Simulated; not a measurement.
## Quasiparticle gap of PtSe2/PtSe2 (commensurate twisted bilayer)

Aim: the quasiparticle gap of PtSe2/PtSe2 (commensurate twisted bilayer), starting from PBE.

Main program and level: unnamed code; PBE, then G0W0 on it, plane waves, PAW.

## Step 1: The structure

The cell holds 42 atoms: 14 Pt and 28 Se. Its edges and angles: a = 9.895 Å, b = 9.895 Å, c = 44.500 Å, α = 90.0°, β = 90.0°, γ = 120.0°. It derives from Pt1Se2. Regions: layer 1 (PtSe2), 21 atoms (7 Pt and 14 Se); layer 2 (PtSe2), 21 atoms (7 Pt and 14 Se). Vacuum lies along c.

The start is a generated structure, not a measured one. At the settings of the band run the largest force is still 0.10 eV/Å. Spin-orbit coupling is left out unless a step names it. The Coulomb interaction is cut off across the vacuum.

## Step 2: Relaxation

The structure is relaxed first.

This step: DFT, PBE-D3(BJ), plane waves, PAW; PAW set soft_1.

The input, input.yaml:

```yaml
crystal:
  lattice:
    - [9.8951099034, 0.0, 0.0]
    - [-4.9475549517, 8.5694165496, 0.0]
    - [0.0, 0.0, 44.5]
  atoms:
    - { symbol: Pt, position: [0.380952381, 0.4761904762, 0.4323595506] }
    - { symbol: Pt, position: [0.5238095238, 0.9047619048, 0.4323595506] }
    - { symbol: Pt, position: [0.6666666667, 0.3333333333, 0.4323595506] }
    - { symbol: Pt, position: [0.8095238095, 0.7619047619, 0.4323595506] }
    - { symbol: Pt, position: [0.9523809524, 0.1904761905, 0.4323595506] }
    - { symbol: Pt, position: [0.0952380952, 0.619047619, 0.4323595506] }
    - { symbol: Pt, position: [0.2380952381, 0.0476190476, 0.4323595506] }
    - { symbol: Se, position: [0.5714285714, 0.7142857143, 0.4617977528] }
    - { symbol: Se, position: [0.7142857143, 0.1428571429, 0.4617977528] }
    - { symbol: Se, position: [0.8571428571, 0.5714285714, 0.4617977528] }
    - { symbol: Se, position: [0.0, 0.0, 0.4617977528] }
    - { symbol: Se, position: [0.1428571429, 0.4285714286, 0.4617977528] }
    - { symbol: Se, position: [0.2857142857, 0.8571428571, 0.4617977528] }
    - { symbol: Se, position: [0.4285714286, 0.2857142857, 0.4617977528] }
    - { symbol: Se, position: [0.619047619, 0.5238095238, 0.4029213483] }
    - { symbol: Se, position: [0.7619047619, 0.9523809524, 0.4029213483] }
    - { symbol: Se, position: [0.9047619048, 0.380952381, 0.4029213483] }
    - { symbol: Se, position: [0.0476190476, 0.8095238095, 0.4029213483] }
    - { symbol: Se, position: [0.1904761905, 0.2380952381, 0.4029213483] }
    - { symbol: Se, position: [0.3333333333, 0.6666666667, 0.4029213483] }
    - { symbol: Se, position: [0.4761904762, 0.0952380952, 0.4029213483] }
    - { symbol: Pt, position: [0.3333333333, 0.6666666667, 0.5676404494] }
    - { symbol: Pt, position: [0.619047619, 0.0952380952, 0.5676404494] }
    - { symbol: Pt, position: [0.9047619048, 0.5238095238, 0.5676404494] }
    - { symbol: Pt, position: [0.1904761905, 0.9523809524, 0.5676404494] }
    - { symbol: Pt, position: [0.4761904762, 0.380952381, 0.5676404494] }
    - { symbol: Pt, position: [0.7619047619, 0.8095238095, 0.5676404494] }
    - { symbol: Pt, position: [0.0476190476, 0.2380952381, 0.5676404494] }
    - { symbol: Se, position: [0.5714285714, 0.8571428571, 0.5970786517] }
    - { symbol: Se, position: [0.8571428571, 0.2857142857, 0.5970786517] }
    - { symbol: Se, position: [0.1428571429, 0.7142857143, 0.5970786517] }
    - { symbol: Se, position: [0.4285714286, 0.1428571429, 0.5970786517] }
    - { symbol: Se, position: [0.7142857143, 0.5714285714, 0.5970786517] }
    - { symbol: Se, position: [0.0, 0.0, 0.5970786517] }
    - { symbol: Se, position: [0.2857142857, 0.4285714286, 0.5970786517] }
    - { symbol: Se, position: [0.5238095238, 0.619047619, 0.5382022472] }
    - { symbol: Se, position: [0.8095238095, 0.0476190476, 0.5382022472] }
    - { symbol: Se, position: [0.0952380952, 0.4761904762, 0.5382022472] }
    - { symbol: Se, position: [0.380952381, 0.9047619048, 0.5382022472] }
    - { symbol: Se, position: [0.6666666667, 0.3333333333, 0.5382022472] }
    - { symbol: Se, position: [0.9523809524, 0.7619047619, 0.5382022472] }
    - { symbol: Se, position: [0.2380952381, 0.1904761905, 0.5382022472] }
  periodic: [true, true, false]
kpoints:
  mp_grid: { grid: [3, 3, 1] }
hamiltonian:
  xc: pbe
  dispersion: d3bj
  pseudopotentials: { kind: paw, paw: { folder: soft_1 } }
scf:
  occupations: { method: fermi_dirac, width: 0.02 }
relax:
  f_tol: 0.02
  max_steps: 100
```

Started as:

```bash
dft run input.yaml --threads 32 --pin off --max-ram 82944MiB --backend cuda --events-out ev --progress --plain --runs-dir out --devices 1 --max-vram 78GiB
```

Numbers of over 12 decimals in the logs are rounded to 6 here.

What it wrote:

```text
The last accepted step is kept in <dir> (removed where the run ends without a failure and the disk answers)
GPUs: using 1 of 1 available (devices: 1).
Engine: dft, aarch64-unknown-linux-gnu
Pseudopotentials: kind: paw
Pseudopotential: Pt, paw, valence charge 18, recommended cutoff 420 eV (normal), soft_1/Pt.paw
Pseudopotential: Se, paw, valence charge 16, recommended cutoff 420 eV (normal), soft_1/Se.paw
Functional definition: PBE
  parameter kappa = 0.804
  parameter beta = 0.066725
  exchange = pbe_x(kappa = kappa, mu = beta*pi^2/3)
  correlation = pbe_c(beta = beta)
[...]
Crystal: 42 atoms, lattice volume = 3773.392 Å³
Basis set: ecut = 420 eV, 73901 PW (Γ), exchange–correlation on 144×144×600 points (8 copies of the dense FFT grid, shifted against one another)
Bands: 420, of which v1, the nominal top of the filled ones, is band 350 counted from 1 (349 counted from 0)
Symmetry: 3 space group operations
Space group: P3 (ITA 143), of the structure as read, at distance tolerance 1.6e-4 Å
k-points: 3 of 9 (time reversal used)
Non-local potential: Pt, projectors of the file, l = 0: 3, l = 1: 2, l = 2: 2, l = 3: 1
Non-local potential: Se, projectors of the file, l = 0: 2, l = 1: 2, l = 2: 3, l = 3: 1
PAW form: soft (Blöchl's): semilocal exchange-correlation on the pseudo side does not see the compensation charge
PAW one-centre angular grid: Pt, 590 points (default); XC on 64 Gauss nodes
PAW one-centre angular grid: Se, 590 points (default); XC on 64 Gauss nodes
Initial density: superposition of atomic densities (neutral atoms: chi_scale 0, normalization atom)
Initial wavefunctions: pseudopotential atomic-orbital guess
[...]
Functional: x = pbe(κ = 0.804, μ = 0.219515), c = pbe(β = 0.066725)
SCF iter   1: F=—  HF=-328522.537742 eV  |F-HF|=—  |Δ(HF+E_count)|=         —  Δρ=3.89e-2  dr2=6.32e1  ethr=3.10e-3  ⟨swp⟩=10.0  Hψ=5838  notcnv=0  defer=87
preconditioner: auto → Resta (q_TF=auto, 2.060 Å⁻¹)  ε∞=2.3  [insulator: Δε(μ)=1.293 eV  Ē_g=9.288 eV  σ=0.020 eV  W_gap=1.00  n_scr=562 (ndim 8)  ℏωp=10.6 eV  f_vac=0.727  D(μ)=0.00/eV (n_scr^D=0)  ε∞_Penn≈2.3  vacuum switching on, ρ_ref=6.3e-3 e/Å³]
SCF iter   2: F=—  HF=-328518.197972 eV  |F-HF|=—  |Δ(HF+E_count)|=    4.34e0  Δρ=2.23e-2  dr2=3.72e1  ethr=3.10e-3  ⟨swp⟩=4.0  Hψ=2946  notcnv=0  defer=189
[...]
SCF iter  12: F=-328511.226482 eV  HF=-328511.226483 eV  |F-HF|=2.13e-7  |Δ(HF+E_count)|=   4.53e-6  Δρ=4.42e-6  dr2=1.27e-6  ethr=1.43e-9  ⟨swp⟩=4.0  Hψ=3796  notcnv=0
SCF 1 converged in 12 iterations: F = -328511.226482 eV  dr2 = 1.27e-6
  greatest PAW one-centre occupation: 1.000 electrons in one spin orbital (limit 2), on the Pt atom at site 2 (counted from 0), in its partial waves of l = 0
relax step   1: F+E_penalty+E_count = -328511.22648239 eV  Δ(F+E_penalty+E_count) = +0.000e0 eV  max|allowed force component| = 8.315e-2 eV/Å  Δτ_max = 0.0000 Å  (12 SCF iters, dr2 threshold 1.00e-5 eV, accepted)
[...]
relax step   2: F+E_penalty+E_count = -328511.38727030 eV  Δ(F+E_penalty+E_count) = -1.608e-1 eV  max|allowed force component| = 1.315e-1 eV/Å  Δτ_max = 0.1945 Å  (13 SCF iters, dr2 threshold 4.32e-7 eV, accepted)
[...]
relax step   3: F+E_penalty+E_count = -328511.38758628 eV  Δ(F+E_penalty+E_count) = -3.160e-4 eV  max|allowed force component| = 1.375e-1 eV/Å  Δτ_max = 0.0684 Å  (10 SCF iters, dr2 threshold 1.08e-6 eV, accepted)
[...]
relax step   4: F+E_penalty+E_count = -328511.39769066 eV  Δ(F+E_penalty+E_count) = -1.010e-2 eV  max|allowed force component| = 2.410e-2 eV/Å  Δτ_max = 0.0253 Å  (8 SCF iters, dr2 threshold 1.89e-5 eV, accepted)
[...]
relax step   5: F+E_penalty+E_count = -328511.39769410 eV  Δ(F+E_penalty+E_count) = -3.441e-6 eV  max|allowed force component| = 2.398e-2 eV/Å  Δτ_max = 0.0000 Å  (6 SCF iters, accepted)
[...]
relax step   6: F+E_penalty+E_count = -328511.39954604 eV  Δ(F+E_penalty+E_count) = -1.852e-3 eV  max|allowed force component| = 2.981e-3 eV/Å  Δτ_max = 0.0113 Å  (9 SCF iters, accepted)
SCF converged after 9 iterations
[...]
atom  25  Pt    -0.00013276     0.00287774     0.00095139
  atom  26  Pt     0.00023595    -0.00103072    -0.00003132
  atom  27  Pt     0.00255858    -0.00132390     0.00095139
  atom  28  Pt    -0.00242582    -0.00155384     0.00095139
  atom  29  Se    -0.00183054     0.00094924     0.00046073
  atom  30  Se    -0.00034464     0.00004753    -0.00081583
  atom  31  Se     0.00009320    -0.00205992     0.00046073
  atom  32  Se     0.00021349     0.00027470    -0.00081583
  atom  33  Se     0.00013115    -0.00032223    -0.00081583
  atom  34  Se     0.00000000     0.00000000    -0.00185269
  atom  35  Se     0.00173734     0.00111068     0.00046073
  atom  36  Se     0.00110329     0.00185465    -0.00061980
  atom  37  Se     0.00034475     0.00134273     0.00047331
  atom  38  Se     0.00105453    -0.00188280    -0.00061980
  atom  39  Se    -0.00215782     0.00002815    -0.00061980
  atom  40  Se    -0.00000000     0.00000000     0.00186731
  atom  41  Se    -0.00133521    -0.00037280     0.00047331
  atom  42  Se     0.00099046    -0.00096993     0.00047331
  max |Σ_I F_I| component: 3.96e-6 eV/Å
--- Relaxed structure (6 steps of the walk, 6 accepted, 0 SCFs on fresh bases) ---
  F+E_penalty+E_count = -328511.39954604 eV   max|allowed force component| = 2.981e-3 eV/Å
  cell:  # Å, volume = 3773.3917 Å³
    - [9.895110, 0.0, 0.0]
    - [-4.947555, 8.569417, 0.0]
    - [0.0, 0.0, 44.5]
  atoms:
    - { symbol: Pt, position: [0.382409, 0.476902, 0.436360] }
    - { symbol: Pt, position: [0.523098, 0.905507, 0.436360] }
    - { symbol: Pt, position: [0.666667, 0.333333, 0.436174] }
    - { symbol: Pt, position: [0.810435, 0.762294, 0.437162] }
    - { symbol: Pt, position: [0.951859, 0.189565, 0.437162] }
    - { symbol: Pt, position: [0.094493, 0.617591, 0.436360] }
    - { symbol: Pt, position: [0.237706, 0.048141, 0.437162] }
    - { symbol: Se, position: [0.571760, 0.716951, 0.465436] }
    - { symbol: Se, position: [0.712201, 0.143714, 0.465927] }
    - { symbol: Se, position: [0.856286, 0.568487, 0.465927] }
    - { symbol: Se, position: [3.0130540702397755e-18, 0, 0.466991] }
    - { symbol: Se, position: [0.145191, 0.428240, 0.465436] }
    - { symbol: Se, position: [0.283049, 0.854809, 0.465436] }
    - { symbol: Se, position: [0.431513, 0.287799, 0.465927] }
    - { symbol: Se, position: [0.621946, 0.526440, 0.406955] }
    - { symbol: Se, position: [0.762515, 0.952203, 0.407653] }
    - { symbol: Se, position: [0.904494, 0.378054, 0.406955] }
    - { symbol: Se, position: [0.047797, 0.810312, 0.407653] }
    - { symbol: Se, position: [0.189688, 0.237485, 0.407653] }
    - { symbol: Se, position: [0.333333, 0.666667, 0.406985] }
    - { symbol: Se, position: [0.473560, 0.095506, 0.406955] }
    - { symbol: Pt, position: [0.333333, 0.666667, 0.563711] }
    - { symbol: Pt, position: [0.620747, 0.096013, 0.563713] }
    - { symbol: Pt, position: [0.903987, 0.524733, 0.563713] }
    - { symbol: Pt, position: [0.190933, 0.952649, 0.562803] }
    - { symbol: Pt, position: [0.475267, 0.379253, 0.563713] }
    - { symbol: Pt, position: [0.761717, 0.809067, 0.562803] }
    - { symbol: Pt, position: [0.047351, 0.238283, 0.562803] }
    - { symbol: Se, position: [0.573395, 0.857053, 0.592762] }
    - { symbol: Se, position: [0.859464, 0.287194, 0.593010] }
    - { symbol: Se, position: [0.142947, 0.716342, 0.592762] }
    - { symbol: Se, position: [0.427729, 0.140536, 0.593010] }
    - { symbol: Se, position: [0.712806, 0.572271, 0.593010] }
    - { symbol: Se, position: [-2.9832066580544572e-18, 0, 0.591872] }
    - { symbol: Se, position: [0.283658, 0.426605, 0.592762] }
    - { symbol: Se, position: [0.521198, 0.614630, 0.534624] }
    - { symbol: Se, position: [0.808804, 0.047351, 0.533576] }
    - { symbol: Se, position: [0.093432, 0.478802, 0.534624] }
    - { symbol: Se, position: [0.385370, 0.906568, 0.534624] }
    - { symbol: Se, position: [0.666667, 0.333333, 0.534323] }
    - { symbol: Se, position: [0.952649, 0.761453, 0.533576] }
    - { symbol: Se, position: [0.238547, 0.191196, 0.533576] }
```

Run time: 16 s. Hardware: 1 × NVIDIA GB200 (shared by 2 runs) with 32 threads of Arm Neoverse V2, shared host; peak memory 1.8 GiB; 48 s of CPU time.

Step by step:

| step | energy less that of the first step (eV) | largest force component (eV/Å) |
| --- | --- | --- |
| 1 | 0.0000 | 0.0832 |
| 2 | -0.1608 | 0.1315 |
| 3 | -0.1611 | 0.1375 |
| 4 | -0.1712 | 0.0241 |
| 5 | -0.1712 | 0.0240 |
| 6 | -0.1731 | 0.0030 |

The run keeps the 3 symmetry operations that it works with, so distortions that break them were not tested.

The atoms that moved most (Å):

| atom | dx | dy | dz | length |
| --- | --- | --- | --- | --- |
| Se34 | 0.000 | 0.000 | -0.232 | 0.232 |
| Se11 | 0.000 | 0.000 | 0.231 | 0.231 |
| Pt28 | -0.004 | 0.002 | -0.215 | 0.215 |
| Pt27 | 0.000 | -0.004 | -0.215 | 0.215 |
| Pt25 | 0.003 | 0.002 | -0.215 | 0.215 |
| Pt5 | -0.001 | -0.008 | 0.214 | 0.214 |
| Pt4 | 0.007 | 0.003 | 0.214 | 0.214 |
| Pt7 | -0.006 | 0.004 | 0.214 | 0.214 |

## Step 3: The PBE band structure

Levels along a band path and on the mesh show where this functional puts the band edges.

This step: DFT, PBE, plane waves, PAW; PAW set soft_1.

The cell differs from the one that the last finished run ended in (c 44.500 → 39.800 Å).

The input, input.yaml:

```yaml
crystal:
  lattice:
    - [9.8951099034, 0.0, 0.0]
    - [-4.9475549517, 8.5694165496, 0.0]
    - [0.0, 0.0, 39.8]
  atoms:
    - { symbol: Pt, position: [0.3824091769, 0.4769023565, 0.4288646079] }
    - { symbol: Pt, position: [0.5230976435, 0.9055068205, 0.4288646079] }
    - { symbol: Pt, position: [0.6666666667, 0.3333333333, 0.4286560227] }
    - { symbol: Pt, position: [0.8104351761, 0.7622944717, 0.429761595] }
    - { symbol: Pt, position: [0.9518592956, 0.1895648239, 0.429761595] }
    - { symbol: Pt, position: [0.0944931795, 0.6175908231, 0.4288646079] }
    - { symbol: Pt, position: [0.2377055283, 0.0481407044, 0.429761595] }
    - { symbol: Se, position: [0.5717596631, 0.716950954, 0.461373921] }
    - { symbol: Se, position: [0.7122009913, 0.1437143683, 0.461922575] }
    - { symbol: Se, position: [0.8562856317, 0.568486623, 0.461922575] }
    - { symbol: Se, position: [0.0, 0.0, 0.4631129058] }
    - { symbol: Se, position: [0.1451912909, 0.4282403369, 0.461373921] }
    - { symbol: Se, position: [0.283049046, 0.8548087091, 0.461373921] }
    - { symbol: Se, position: [0.431513377, 0.2877990087, 0.461922575] }
    - { symbol: Se, position: [0.6219462989, 0.5264398251, 0.3959872206] }
    - { symbol: Se, position: [0.7625148803, 0.9522027245, 0.3967676067] }
    - { symbol: Se, position: [0.9044935262, 0.3780537011, 0.3959872206] }
    - { symbol: Se, position: [0.0477972755, 0.8103121558, 0.3967676067] }
    - { symbol: Se, position: [0.1896878442, 0.2374851197, 0.3967676067] }
    - { symbol: Se, position: [0.3333333333, 0.6666666667, 0.3960204544] }
    - { symbol: Se, position: [0.4735601749, 0.0955064738, 0.3959872206] }
    - { symbol: Pt, position: [0.3333333333, 0.6666666667, 0.5712547657] }
    - { symbol: Pt, position: [0.6207466246, 0.0960133924, 0.5712561538] }
    - { symbol: Pt, position: [0.9039866076, 0.5247332322, 0.5712561538] }
    - { symbol: Pt, position: [0.1909327878, 0.9526494266, 0.570239539] }
    - { symbol: Pt, position: [0.4752667678, 0.3792533754, 0.5712561538] }
    - { symbol: Pt, position: [0.7617166388, 0.8090672122, 0.570239539] }
    - { symbol: Pt, position: [0.0473505734, 0.2382833612, 0.570239539] }
    - { symbol: Se, position: [0.5733953299, 0.8570528712, 0.6037355828] }
    - { symbol: Se, position: [0.8594644078, 0.2871937801, 0.6040127794] }
    - { symbol: Se, position: [0.1429471288, 0.7163424587, 0.6037355828] }
    - { symbol: Se, position: [0.4277293723, 0.1405355922, 0.6040127794] }
    - { symbol: Se, position: [0.7128062199, 0.5722706277, 0.6040127794] }
    - { symbol: Se, position: [0.0, 0.0, 0.6027402919] }
    - { symbol: Se, position: [0.2836575413, 0.4266046701, 0.6037355828] }
    - { symbol: Se, position: [0.5211983934, 0.61463018, 0.5387326581] }
    - { symbol: Se, position: [0.8088040975, 0.0473513527, 0.5375603505] }
    - { symbol: Se, position: [0.0934317865, 0.4788016066, 0.5387326581] }
    - { symbol: Se, position: [0.38536982, 0.9065682135, 0.5387326581] }
    - { symbol: Se, position: [0.6666666667, 0.3333333333, 0.5383963088] }
    - { symbol: Se, position: [0.9526486473, 0.7614527447, 0.5375603505] }
    - { symbol: Se, position: [0.2385472553, 0.1911959025, 0.5375603505] }
  periodic: [true, true, false]
kpoints:
  mp_grid: { grid: [3, 3, 1] }
  band_path:
    path:
      - [0, 0, 0]
      - [0.5, 0, 0]
      - [0.3333333333333, 0.3333333333333, 0]
      - [0, 0, 0]
    npoints: 10
hamiltonian:
  xc: pbe
  pseudopotentials: { kind: paw, paw: { folder: soft_1 } }
scf:
  occupations: { method: fermi_dirac, width: 0.02 }
  n_extra_bands: 18
output:
  eigenvalues: true
  forces: true
  stress: true
```

What it wrote:

```text
[...]
GPUs: using 1 of 1 available (devices: 1).
[...]
Crystal: 42 atoms, lattice volume = 3374.854 Å³
Basis set: ecut = 420 eV, 66145 PW (Γ), exchange–correlation on 144×144×540 points (8 copies of the dense FFT grid, shifted against one another)
Bands: 368, of which v1, the nominal top of the filled ones, is band 350 counted from 1 (349 counted from 0)
Symmetry: 3 space group operations
[...]
k-points: 3 of 9 (time reversal used)
[...]
SCF iter   1: F=—  HF=-328507.657532 eV  |F-HF|=—  |Δ(HF+E_count)|=         —  Δρ=4.08e-2  dr2=6.22e1  ethr=3.10e-3  ⟨swp⟩=9.3  Hψ=5210  notcnv=0
[...]
SCF iter   6: F=—  HF=-328496.520974 eV  |F-HF|=—  |Δ(HF+E_count)|=   1.14e-3  Δρ=3.05e-4  dr2=3.48e-3  ethr=1.24e-5  ⟨swp⟩=3.0  Hψ=1875  notcnv=0  defer=12
[...]
SCF iter  12: F=—  HF=-328496.519855 eV  |F-HF|=—  |Δ(HF+E_count)|=   1.49e-6  Δρ=4.07e-6  dr2=1.20e-6  ethr=7.81e-10  ⟨swp⟩=4.0  Hψ=2450  notcnv=0  defer=12
[...]
SCF iter  14: F=-328496.519858 eV  HF=-328496.519858 eV  |F-HF|=8.70e-8  |Δ(HF+E_count)|=   5.27e-7  Δρ=6.03e-7  dr2=3.12e-8  ethr=1.43e-11  ⟨swp⟩=15.0  Hψ=4884  notcnv=0
SCF 1 converged in 14 iterations: F = -328496.519858 eV  dr2 = 3.12e-8
[...]
NSCF: frozen V_eff on 31 k-points
SCF converged after 14 iterations
Free energy (F): -328496.519858 eV
[...]
Internal energy: -328496.519858 eV  (E = F + TS)
E sigma→0 (E₀):  -328496.519858 eV
Entropy (-TS):   -0.000000 eV (-0.000 meV/atom)
Fermi energy:    -4.766197 eV
[...]
```

Run time: 30 s. Hardware: 1 × NVIDIA GB200 (shared by 2 runs) with 32 threads; peak memory 2.2 GiB; 4 min of CPU time.

This step gave:

- filled bands: 350
- gap: 0.6160 eV
- valence top at: k = (0.400, 0.000, 0.000)
- conduction bottom at: k = (0.383, 0.233, 0.000)
- least direct gap: 0.7027 eV
- cell height: 39.80 Å
- thickness between outer atoms: 8.279 Å
- ionisation potential (top face): 5.094 eV
- electron affinity (top face): 4.478 eV

Over mesh and path the gap is 0.616 eV, in a supercell, where edges may be folded.

Electronic bands along the path, in eV, zero at the top of the highest nominally filled band:

| point | band 347 | band 348 | band 349 | band 350 | band 351 | band 352 | band 353 | band 354 |
| --- | --- | --- | --- | --- | --- | --- | --- | --- |
| Γ | -0.68 | -0.63 | -0.63 | -0.37 | 0.87 | 0.87 | 0.94 | 0.95 |
| halfway | -0.67 | -0.63 | -0.43 | -0.07 | 0.78 | 0.83 | 0.87 | 0.87 |
| M | -0.76 | -0.71 | -0.14 | -0.05 | 0.83 | 0.85 | 0.92 | 0.92 |
| halfway | -0.77 | -0.54 | -0.19 | -0.12 | 0.65 | 0.81 | 0.82 | 1.01 |
| K | -0.81 | -0.32 | -0.30 | -0.23 | 0.66 | 0.66 | 0.68 | 1.10 |
| halfway | -0.67 | -0.56 | -0.43 | -0.04 | 0.79 | 0.80 | 0.90 | 0.91 |
| Γ | -0.68 | -0.63 | -0.63 | -0.37 | 0.87 | 0.87 | 0.94 | 0.95 |

[end of part 1 of 2]

[Paths, hosts, dates, memory and timing lines, banners, echoed tables and standing remarks are left out of the program output.]

[Logs are printed without paths, hosts, clocks, repeated set-up lines and the standing remarks that a program may print on its own settings, such as how far it seeks lower states.]

[Runs of the session that timed out or met a known fault of the program may be left out.]

[Cells called generated may have been cut or substituted from an entry of the Crystallography Open Database or the Materials Project.]

[Hosts, paths, dates, database ids (printed as entryN), source tags and the programs' standing remarks are cut or masked in the printed files.]
